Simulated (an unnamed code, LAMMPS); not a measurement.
# Glassy 63GeO2-37SiO2 (mol %) (105 atoms): where an added charge goes, part 3 of 4

Aim: add and remove one electron in glassy 63GeO2-37SiO2 (mol %) (105 atoms), with atoms held and relaxed, and read trapping energy and localisation.

unnamed code; Kohn-Sham DFT, PBE, PAW (set soft_1), plane waves.

The cell: 22 Ge, 13 Si and 70 O. The quench rate of 25 K/ps is many orders above laboratory rates. The starting topology of bonds comes from the classical model. Sampling is at Γ alone, for a cell whose shortest periodic width is 12 Å.

So far. Step 3 (Relaxation): The relaxation converged after 14 steps, 7.46 eV below its start, with a largest force component of 0.015 eV/Å. Step 5 (An extra electron, atoms held): An extra electron, atoms held: the energy stands 4.49 eV above that of the reference, with a moment of 0.95 μB.

**6. An extra electron, atoms relaxed**

The atoms now respond to the charge; the energy gained comes from screening by the atoms, from trapping if the charge localises, and from any strain left in the reference.

Contents of input.yaml:

```yaml
crystal:
  lattice:
    - [11.88987, 0.0, 0.0]
    - [0.0, 11.88987, 0.0]
    - [0.0, 0.0, 11.88987]
  atoms:
    [... the 105 atom lines of step 4 ...]
total_charge: -1
kpoints:
  mp_grid: { grid: [1, 1, 1] }
hamiltonian:
  xc: pbe
  pseudopotentials: { kind: paw, paw: { folder: soft_1 } }
scf:
  occupations: { method: fermi_dirac, width: 0.01 }
  lower_state_search: "off"
output:
  forces: true
magnetization:
  spin_polarized: true
  initial_magnetization: 1
relax:
  f_tol: 0.05
  max_steps: 90
```

On the command line:

```bash
$ dft run input.yaml --threads 4 --pin off --max-ram 8192MiB --backend cpu --events-out ev --progress --plain --runs-dir out
```

Numbers of over 12 decimals in the logs are rounded to 6 here.

Output:

```text
[...]
Crystal: 105 atoms, lattice volume = 1680.859 Å³
Basis set: ecut = 420 eV, 32795 PW (Γ), exchange–correlation on 160×160×160 points (8 copies of the dense FFT grid, shifted against one another)
Bands: 496, of which v1, the nominal top of the filled ones, is band 391 counted from 1 (390 counted from 0)
Symmetry: 1 space group operations
[...]
k-points: 1
[...]
Starting moments: Σ|m| = 1 μB on 105 of 105 sites
[...]
SCF iter   1: F=—  HF=-142538.276572 eV  |F-HF|=—  |Δ(HF+E_count)|=         —  Δρ=4.92e-2 (↑4.80e-2 ↓4.92e-2)  dr2=1.23e2  dr2_m=3.57e-2  M=1.000 μB ∫|m|=1.079 μB  β_m=1.00  ethr=3.10e-3  ⟨swp⟩=6.0  Hψ=3724  notcnv=0  defer=136
[...]
SCF iter   2: F=—  HF=-142512.369135 eV  |F-HF|=—  |Δ(HF+E_count)|=         —  Δρ=2.73e-2 (↑2.72e-2 ↓2.73e-2)  dr2=3.60e1  dr2_m=7.86e-4  M=0.983 μB ∫|m|=1.110 μB  β_m=0.30  ethr=3.10e-3  ⟨swp⟩=2.5  Hψ=1630  notcnv=0  defer=202
[...]
SCF iter   8: F=—  HF=-142502.973723 eV  |F-HF|=—  |Δ(HF+E_count)|=   1.67e-3  Δρ=1.72e-4 (↑1.72e-4 ↓1.67e-4)  dr2=1.07e-3  dr2_m=1.33e-4  M=0.956 μB ∫|m|=1.090 μB  β_m=0.30  ethr=4.84e-7  ⟨swp⟩=6.0  Hψ=1942  notcnv=0  defer=200
[...]
SCF iter  11: F=-142502.975689 eV  HF=-142502.975693 eV  |F-HF|=4.02e-6  |Δ(HF+E_count)|=   9.99e-6  Δρ=1.55e-5 (↑1.41e-5 ↓1.55e-5)  dr2=1.67e-5  dr2_m=1.93e-7  M=0.954 μB ∫|m|=1.091 μB  ethr=7.89e-9  ⟨swp⟩=4.0  Hψ=2353  notcnv=0
SCF 1 converged in 11 iterations: F = -142502.975689 eV  dr2 = 1.67e-5
[...]
relax step   1: F+E_penalty+E_count = -142502.97568881 eV  Δ(F+E_penalty+E_count) = +0.000e0 eV  max|allowed force component| = 5.712e-1 eV/Å  Δτ_max = 0.0000 Å  (11 SCF iters, dr2 threshold 6.25e-5 eV, accepted)
[...]
relax step   2: F+E_penalty+E_count = -142503.01528030 eV  Δ(F+E_penalty+E_count) = -3.959e-2 eV  max|allowed force component| = 3.895e-1 eV/Å  Δτ_max = 0.0247 Å  (6 SCF iters, dr2 threshold 2.04e-5 eV, accepted)
[...]
relax step   3: F+E_penalty+E_count = -142503.04819076 eV  Δ(F+E_penalty+E_count) = -3.291e-2 eV  max|allowed force component| = 8.286e-2 eV/Å  Δτ_max = 0.0389 Å  (7 SCF iters, dr2 threshold 9.48e-6 eV, accepted)
[...]
relax step   4: F+E_penalty+E_count = -142503.00125219 eV  Δ(F+E_penalty+E_count) = +4.694e-2 eV  max|allowed force component| = 2.424e-1 eV/Å  Δτ_max = 0.2000 Å  (10 SCF iters, rejected (line search))
[...]
relax step   5: F+E_penalty+E_count = -142503.05885319 eV  Δ(F+E_penalty+E_count) = -1.066e-2 eV  max|allowed force component| = 5.699e-2 eV/Å  Δτ_max = 0.0601 Å  (10 SCF iters, accepted)
[...]
relax step   6: F+E_penalty+E_count = -142503.05958054 eV  Δ(F+E_penalty+E_count) = -7.273e-4 eV  max|allowed force component| = 6.669e-2 eV/Å  Δτ_max = 0.0165 Å  (8 SCF iters, accepted)
[...]
relax step   7: F+E_penalty+E_count = -142503.06046198 eV  Δ(F+E_penalty+E_count) = -8.814e-4 eV  max|allowed force component| = 1.297e-2 eV/Å  Δτ_max = 0.0120 Å  (7 SCF iters, accepted)
SCF converged after 7 iterations
Magnetization: 0.9953 μB (390.9976 up, 390.0024 down)
Absolute magnetization: 1.0697 μB (∫|ρ↑−ρ↓|, with the PAW one-centre terms)
[...]
Per-site moments (μB) at R_I (Å): [(0.000485992, 0.725809), (0.033095, 0.731328), (0.00614914, 0.717084), (0.00622629, 0.725325), (0.015983, 0.735600), [...]
Free energy (F): -142503.060462 eV
[...]
Internal energy: -142503.060129 eV  (E = F + TS)
E sigma→0 (E₀):  -142503.060296 eV
Entropy (-TS):   -0.000333 eV (-0.003 meV/atom)
Fermi energy:    4.459890 eV
[...]
Σ components = -142503.060462   (vs F -142503.060462, Δ=0.00e0)
--- Forces (eV/Å), atoms counted from 1 ---
  atom   1  Ge     0.00744195     0.00197971    -0.00198267
  atom   2  Ge     0.00058274     0.00985209     0.00531215
  atom   3  Ge    -0.00272243     0.00025771    -0.00409999
  atom   4  Ge     0.00026058     0.00110467     0.00445903
[...]
atom 105  O      0.00255501    -0.00415126     0.00081536
  max |Σ_I F_I| component: 1.33e-4 eV/Å
--- Relaxed structure (7 steps of the walk, 6 accepted, 0 SCFs on fresh bases) ---
  F+E_penalty+E_count = -142503.06046198 eV   max|allowed force component| = 1.297e-2 eV/Å
  atoms:
    - { symbol: Ge, position: [0.726580, 0.356020, 0.489043] }
    - { symbol: Ge, position: [0.259346, 0.703309, 0.858204] }
    - { symbol: Ge, position: [0.209477, 0.919310, 0.669062] }
    - { symbol: Ge, position: [0.096026, 0.596848, 0.065684] }
[...]
- { symbol: O, position: [0.293251, 0.580806, 0.769086] }
```

Elapsed: 4.7 min, on 4 threads of Arm Neoverse V1, shared host; peak memory 4 GiB.

The relaxation converged after 7 steps, 0.0848 eV below its start, with a largest force component of 0.013 eV/Å.

An extra electron, atoms relaxed: the energy stands 4.40 eV above that of the reference, with a moment of 1.00 μB.

**7. An extra electron, levels at the relaxed geometry**

A single point at the new geometry gives levels and spin density.

input.yaml, the sections that differ from step 6:

```yaml
crystal:
  lattice:
    - [11.88987, 0.0, 0.0]
    - [0.0, 11.88987, 0.0]
    - [0.0, 0.0, 11.88987]
  atoms:
    - { symbol: Ge, position: [0.72658, 0.35602, 0.48904] }
    - { symbol: Ge, position: [0.25935, 0.70331, 0.8582] }
    - { symbol: Ge, position: [0.20948, 0.91931, 0.66906] }
    - { symbol: Ge, position: [0.09603, 0.59685, 0.06568] }
    - { symbol: Ge, position: [0.21056, 0.17427, 0.64687] }
    - { symbol: Ge, position: [0.23329, 0.52224, 0.27678] }
    [... 93 atom lines left out ...]
    - { symbol: O, position: [0.63875, 0.39703, 0.97098] }
    - { symbol: O, position: [0.74321, 0.36627, 0.34235] }
    - { symbol: O, position: [0.55721, 0.57966, 0.65894] }
    - { symbol: O, position: [0.91392, 0.01133, 0.77609] }
    - { symbol: O, position: [0.64301, 0.03878, 0.72032] }
    - { symbol: O, position: [0.29325, 0.58081, 0.76909] }
output:
  forces: true
  stress: true
  populations: true
  dos:
    method: { smearing: { sigma: 0.15 } }
    de: 0.1
    projected: { site_lists: { Ge: [Ge], O: [O], Si: [Si] } }
  eigenvalues: true
  write_density: true
  write_potential: true
  volumetric_format: npy
# total_charge, kpoints, hamiltonian, scf, magnetization: as in step 6
# relax: removed
```

Output:

```text
[...]
Crystal: 105 atoms, lattice volume = 1680.859 Å³
Basis set: ecut = 420 eV, 32795 PW (Γ), exchange–correlation on 160×160×160 points (8 copies of the dense FFT grid, shifted against one another)
Bands: 496, of which v1, the nominal top of the filled ones, is band 391 counted from 1 (390 counted from 0)
Symmetry: 1 space group operations
[...]
k-points: 1
[...]
Starting moments: Σ|m| = 1 μB on 105 of 105 sites
[...]
SCF iter   1: F=—  HF=-142538.048177 eV  |F-HF|=—  |Δ(HF+E_count)|=         —  Δρ=4.91e-2 (↑4.79e-2 ↓4.91e-2)  dr2=1.22e2  dr2_m=5.13e-2  M=1.000 μB ∫|m|=1.084 μB  β_m=1.00  ethr=3.10e-3  ⟨swp⟩=5.0  Hψ=3792  notcnv=0  defer=122
[...]
SCF iter   2: F=—  HF=-142512.377613 eV  |F-HF|=—  |Δ(HF+E_count)|=         —  Δρ=2.73e-2 (↑2.72e-2 ↓2.73e-2)  dr2=3.57e1  dr2_m=1.19e-3  M=0.999 μB ∫|m|=1.130 μB  β_m=0.30  ethr=3.10e-3  ⟨swp⟩=2.5  Hψ=1633  notcnv=0  defer=202
[...]
SCF iter   8: F=—  HF=-142503.058154 eV  |F-HF|=—  |Δ(HF+E_count)|=   1.54e-3  Δρ=1.79e-4 (↑1.79e-4 ↓1.78e-4)  dr2=1.11e-3  dr2_m=1.56e-4  M=0.995 μB ∫|m|=1.135 μB  β_m=0.30  ethr=5.02e-7  ⟨swp⟩=2.0  Hψ=1584  notcnv=0  defer=200
[...]
SCF iter  10: F=—  HF=-142503.060245 eV  |F-HF|=—  |Δ(HF+E_count)|=   1.21e-3  Δρ=3.08e-5 (↑3.08e-5 ↓2.78e-5)  dr2=5.93e-5  dr2_m=6.71e-7  M=0.995 μB ∫|m|=1.140 μB  β_m=0.68  ethr=8.24e-8  ⟨swp⟩=2.5  Hψ=1585  notcnv=0  defer=200
[...]
SCF iter  14: F=-142503.060455 eV  HF=-142503.060455 eV  |F-HF|=3.83e-8  |Δ(HF+E_count)|=   7.74e-8  Δρ=1.06e-6 (↑1.05e-6 ↓1.06e-6)  dr2=7.48e-8  dr2_m=1.09e-9  M=0.995 μB ∫|m|=1.141 μB  β_m=0.72  ethr=1.28e-11  ⟨swp⟩=18.0  Hψ=9001  notcnv=0
SCF iter  15: F=-142503.060455 eV  HF=-142503.060455 eV  |F-HF|=1.71e-8  |Δ(HF+E_count)|=   7.19e-9  Δρ=6.46e-7 (↑6.46e-7 ↓6.33e-7)  dr2=2.36e-8  dr2_m=1.96e-10  M=0.995 μB ∫|m|=1.141 μB  ethr=9.57e-12  ⟨swp⟩=7.0  Hψ=5884  notcnv=0
SCF 1 converged in 15 iterations: F = -142503.060455 eV  dr2 = 2.36e-8
[...]
SCF converged after 15 iterations
Magnetization: 0.9953 μB (390.9976 up, 390.0024 down)
Absolute magnetization: 1.0698 μB (∫|ρ↑−ρ↓|, with the PAW one-centre terms)
[...]
Per-site moments (μB) at R_I (Å): [(0.000486192, 0.725803), (0.033084, 0.731312), (0.00614829, 0.717096), (0.0062233, 0.725297), (0.015987, 0.735599), [...]
Free energy (F): -142503.060455 eV
[...]
Internal energy: -142503.060122 eV  (E = F + TS)
E sigma→0 (E₀):  -142503.060288 eV
Entropy (-TS):   -0.000333 eV (-0.003 meV/atom)
Fermi energy:    4.459896 eV
[...]
Σ components = -142503.060455   (vs F -142503.060455, Δ=0.00e0)
--- Forces (eV/Å), atoms counted from 1 ---
  atom   1  Ge     0.00729880     0.00174914    -0.00050501
  atom   2  Ge    -0.00025891     0.01015172     0.00691795
  atom   3  Ge    -0.00466793    -0.00021901    -0.00341614
  atom   4  Ge    -0.00150529     0.00069219     0.00500497
[...]
atom 105  O      0.00305762    -0.00582077     0.00040213
  max |Σ_I F_I| component: 2.72e-5 eV/Å
--- Stress (GPa, compression-positive) ---
       -1.255732       0.911617       0.950822
        0.911618      -2.574924       1.137290
        0.950824       1.137291      -1.084591
  P = ⅓ Tr σ = -1.6384 GPa (-16.384 kbar)
--- Band table (eV) ---
[...]
--- Löwdin populations: 105 sites ---
  site symbol       q [e]    m [muB]
     0     Ge     12.4549     0.0030
     1     Ge     12.5589     0.1189
     2     Ge     12.5019     0.0287
[...]
104      O      6.6820     0.0343
  spilling = 0.008380 (of n_electrons = 781.000000)
```

The job ended after 1.8 min (4 threads; peak memory 4.2 GiB).

An extra electron, levels at the relaxed geometry: the energy stands 4.40 eV above that of the reference, with a moment of 1.00 μB.

The levels nearest the highest filled one (over half full), pooled over k-points and spins:

| level less the highest filled one (eV) | occupation |
| --- | --- |
| -2.76 | 1 |
| -2.73 | 1 |
| -2.70 | 1 |
| 0 | 0.998 |
| 0.121 | 0.002 |
| 0.819 | 0 |
| 0.921 | 0 |
| 1.32 | 0 |

Spin density in the ac plane at fractional y = 0.380, with atoms of Ge and Si and O within 0.2 Å of it.

Values in units of 1e-2 e/Å³, 13 rows by 16 columns, each cell a mean:
```
 0.0  0.0  0.0  0.1  0.5  0.2  0.0  0.0  0.0  0.0  0.2  0.0  0.0  0.0  0.0  0.0
 0.0  0.1  0.0  0.1  1.7  0.2  0.0  0.0  0.0  0.0  0.0  0.0  0.0  0.0  0.1  0.1
 0.0  0.0  0.1  0.3  0.5  0.2  0.0  0.0  0.0  0.0  0.2  0.0  0.0  0.0  0.1 -0.1
 0.1  0.0  0.1  0.2  0.8  0.6  0.7  0.9  0.4  0.1  0.5  0.0  0.0  0.0  0.0  0.1
 0.0  0.0  0.0 -0.1  0.1  0.1  0.1  0.1  0.2  0.1  0.0  0.0  0.0  0.0  0.0  0.0
 0.0  0.0  0.0  0.0  0.0  0.0  0.0  0.0  0.0  0.1  0.0  0.0  0.0  0.0  0.0  0.0
 0.1  0.0  0.0  0.0  0.0  0.0  0.0  0.0  0.0  0.0  0.0  0.0  0.0  0.0  0.0  0.0
 0.0  0.0  0.0  0.0  0.0  0.0  0.0  0.0  0.0  0.0  0.0  0.0  0.0  0.0  0.0  0.0
 0.0  0.0  0.0  0.0  0.0  0.0  0.0  0.0  0.0  0.0  0.0  0.0  0.0  0.0  0.0  0.0
 0.0  0.0  0.1  0.0  0.0  0.0  0.0  0.0  0.1  0.0  0.0  0.0  0.0  0.0  0.0  0.1
 0.0  0.0  0.0  0.0  0.0  0.0  0.0  0.0  0.0  0.0  0.0  0.0  0.0  0.0  0.0  0.0
 0.0  0.0  0.0  0.1  0.0  0.0  0.0  0.0  0.0  0.0  0.0  0.0  0.0  0.0  0.0  0.0
 0.0  0.0  0.1  0.2  0.2  0.1  0.0  0.0  0.0  0.0  0.0  0.0  0.0  0.0  0.0  0.0
```
Columns run along a (11.9 Å), rows up along c (11.9 Å). Atoms in or near the plane, at fractional coordinates: Ge at (0.95, 0.83), Si at (0.81, 0.22), O at (0.98, 0.69), O at (0.59, 0.53), O at (0.66, 0.74), O at (0.29, 0.90), O at (0.45, 0.71), O at (0.19, 0.28), O at (0.03, 0.47), O at (0.95, 0.24), O at (0.74, 0.34).

**8. Neutral at the geometry of the electron**

The neutral cell at the new geometry gives the energy of that geometry without the charge.

input.yaml, the sections that differ from step 7:

```yaml
crystal:
  lattice:
    - [11.88987, 0.0, 0.0]
    - [0.0, 11.88987, 0.0]
    - [0.0, 0.0, 11.88987]
  atoms:
    [... the 105 atom lines of step 7 ...]
scf:
  occupations: { method: fermi_dirac, width: 0.05 }
output:
  forces: true
  stress: true
  populations: true
  dos:
    method: { smearing: { sigma: 0.15 } }
    de: 0.1
    projected: { site_lists: { Ge: [Ge], O: [O], Si: [Si] } }
  eigenvalues: true
# kpoints, hamiltonian: as in step 7
# total_charge: removed
# magnetization: removed
```

Output:

```text
[...]
Crystal: 105 atoms, lattice volume = 1680.859 Å³
Basis set: ecut = 420 eV, 32795 PW (Γ), exchange–correlation on 160×160×160 points (8 copies of the dense FFT grid, shifted against one another)
Bands: 495, of which v1, the nominal top of the filled ones, is band 390 counted from 1 (389 counted from 0)
Symmetry: 1 space group operations
[...]
k-points: 1
[...]
SCF iter   1: F=—  HF=-142545.122078 eV  |F-HF|=—  |Δ(HF+E_count)|=         —  Δρ=1.00e-1  dr2=1.29e2  ethr=3.10e-3  ⟨swp⟩=6.0  Hψ=1861  notcnv=0  defer=67
[...]
SCF iter  13: F=-142507.341395 eV  HF=-142507.341395 eV  |F-HF|=3.47e-8  |Δ(HF+E_count)|=   4.50e-8  Δρ=1.98e-6  dr2=5.91e-8  ethr=1.28e-11  ⟨swp⟩=14.0  Hψ=2900  notcnv=0
SCF 1 converged in 13 iterations: F = -142507.341395 eV  dr2 = 5.91e-8
[...]
SCF converged after 13 iterations
Free energy (F): -142507.341395 eV
[...]
Internal energy: -142507.341395 eV  (E = F + TS)
E sigma→0 (E₀):  -142507.341395 eV
Fermi energy:    2.878902 eV
[...]
--- Forces (eV/Å), atoms counted from 1 ---
  atom   1  Ge     0.10110765    -0.05789354    -0.10672389
  atom   2  Ge    -0.47903357     0.33730590     0.11835223
  atom   3  Ge    -0.14716078     0.14934970    -0.43926469
  atom   4  Ge    -0.15100512    -0.20442654     0.53634155
  atom   5  Ge    -0.20849643    -0.25252416    -0.24598361
  atom   6  Ge     0.08067247    -0.12701707     0.07702328
  atom   7  Ge     0.32327198     0.00647437    -0.10232983
  atom   8  Ge     0.04789295    -0.12869164    -0.03852358
  atom   9  Ge    -0.15026600     0.01955985    -0.06291877
  atom  10  Ge     0.00689804     0.14527223     0.20000815
  atom  11  Ge     0.09553936     0.03597364    -0.03582381
  atom  12  Ge    -0.06764603     0.00032132    -0.03152087
  atom  13  Ge     0.47072664    -0.58457155     0.49088979
  atom  14  Ge    -0.02945805    -0.05511583     0.20187783
[...]
atom 104  O     -0.09134492    -0.02097953     0.07512004
  atom 105  O     -0.00350121     0.19156337     0.07171287
  max |Σ_I F_I| component: 2.79e-5 eV/Å
--- Stress (GPa, compression-positive) ---
       -1.798618       0.914990       0.976662
        0.914991      -3.371638       1.029870
        0.976664       1.029871      -1.667381
  P = ⅓ Tr σ = -2.2792 GPa (-22.792 kbar)
--- Band table (eV) ---
[...]
--- Löwdin populations: 105 sites ---
  site symbol       q [e]
     0     Ge     12.4470
     1     Ge     12.4712
     2     Ge     12.4706
[...]
104      O      6.6670
  spilling = 0.008357 (of n_electrons = 780.000000)
```

Wall time 44 s (4 threads); peak memory 2.5 GiB.

Neutral at the geometry of the electron: the energy stands 0.122 eV above that of the reference.

[end of part 3 of 4]

[Logs are printed without paths, hosts, clocks, repeated set-up lines and the standing remarks that a program may print on its own settings, such as how far it seeks lower states.]

[Hosts, paths, dates, database ids (printed as entryN), source tags and the programs' standing remarks are cut or masked in the printed files.]
